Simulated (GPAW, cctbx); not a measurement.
# SnSe under hydrostatic strain (PBE): the 111 structure factor

Question: how do the X-ray and electron structure factors of 111 follow the lattice constant, and does the bonding part keep its size?

SnSe (Fm-3m, 8 atoms in the cube) is run at 7 fixed lattice constants; settings at the smallest: PBE, 600 eV, 7×7×7 k-points, Fermi–Dirac width 0.02 eV. All densities: GPAW, PBE, all-electron density rebuilt from PAW, static atoms, no spin–orbit coupling; “free” means superposed spherical PBE atoms. F and V are absolute values.

```csv
a (Å),d (Å),F free (e),F crystal (e),ΔF (e),V free (V),V crystal (V),Δρ at the bond midpoint (e/Å³)
5.8272,3.3643,56.64,56.11,-0.53,1.930,2.069,+0.04
5.9972,3.4625,56.91,56.28,-0.62,1.807,1.966,+0.03
6.0700,3.5045,57.01,56.35,-0.66,1.758,1.925,+0.03
6.1489,3.5501,57.13,56.44,-0.69,1.707,1.879,+0.03
6.2278,3.5956,57.24,56.51,-0.74,1.658,1.839,+0.03
6.3128,3.6447,57.36,56.57,-0.79,1.608,1.798,+0.03
```

**Problem.** Fit |V(111)| of the crystal against a and predict it at a = 5.9183 Å.

Take x = a − 6.1. Least squares by hand for |V| = A + B·x, n = 6: Σx = -0.01610, Σy = 11.4760, Σx² = 0.149896, Σxy = -0.1148. B = (nΣxy − ΣxΣy)/(nΣx² − (Σx)²) = -0.5603, A = (Σy − BΣx)/n = 1.9112. Residuals: +0.005, -0.003, -0.003, -0.005, -0.001, +0.006 V.

At x = -0.1817 the line gives 2.013 V.

A parabola through the same points has an x² coefficient of +0.1618 (r.m.s. residual 0.001, against 0.004 for the line) and gives 2.012 V.

The withheld run gives 2.012 V: the line misses by +0.001 and the parabola by 0.000 V, on a range of 0.271 V across the series. The line's close hit is chance: its residuals are curved and cross zero near this point. Its full row: a (Å) 5.9183, d (Å) 3.4169, F free (e) 56.78, F crystal (e) 56.21, ΔF (e) -0.58, V free (V) 1.863, V crystal (V) 2.012, Δρ at the bond midpoint (e/Å³) +0.04.

|V| falls by 0.034 V, or 1.8 %, for each per cent of expansion. The bonding part ΔF goes from -0.53 e at the smallest cell to -0.79 e at the largest, so it grows as the cell expands. In V it is worth +7.2 to +11.8 %.

Measured cost of this study's runs, whether or not they are used above (SnSe), on shared hosts:

| program | run | level | atoms | k-mesh | cutoff | hardware | runs | wall time |
| --- | --- | --- | --- | --- | --- | --- | --- | --- |
| GPAW | SCF and density | PBE | 2 | 7×7×7 | 600 eV | 4 MPI ranks of Arm Neoverse N1 | 4 | 9.1 to 9.3 s each |
| cctbx | structure factors | – | – | – | – | 1 thread of Arm Neoverse N1 | 7 | 0.42 to 0.59 s each |
| GPAW | SCF and density | PBE | 2 | 6×6×6 | 600 eV | 4 MPI ranks of Arm Neoverse N1 | 3 | 8.7 to 12 s each |

Each time is that of one step. Some steps read the files of earlier runs, which need not all be listed here.

[Logs are printed without paths, hosts, clocks, repeated set-up lines and the standing remarks that a program may print on its own settings, such as how far it seeks lower states.]
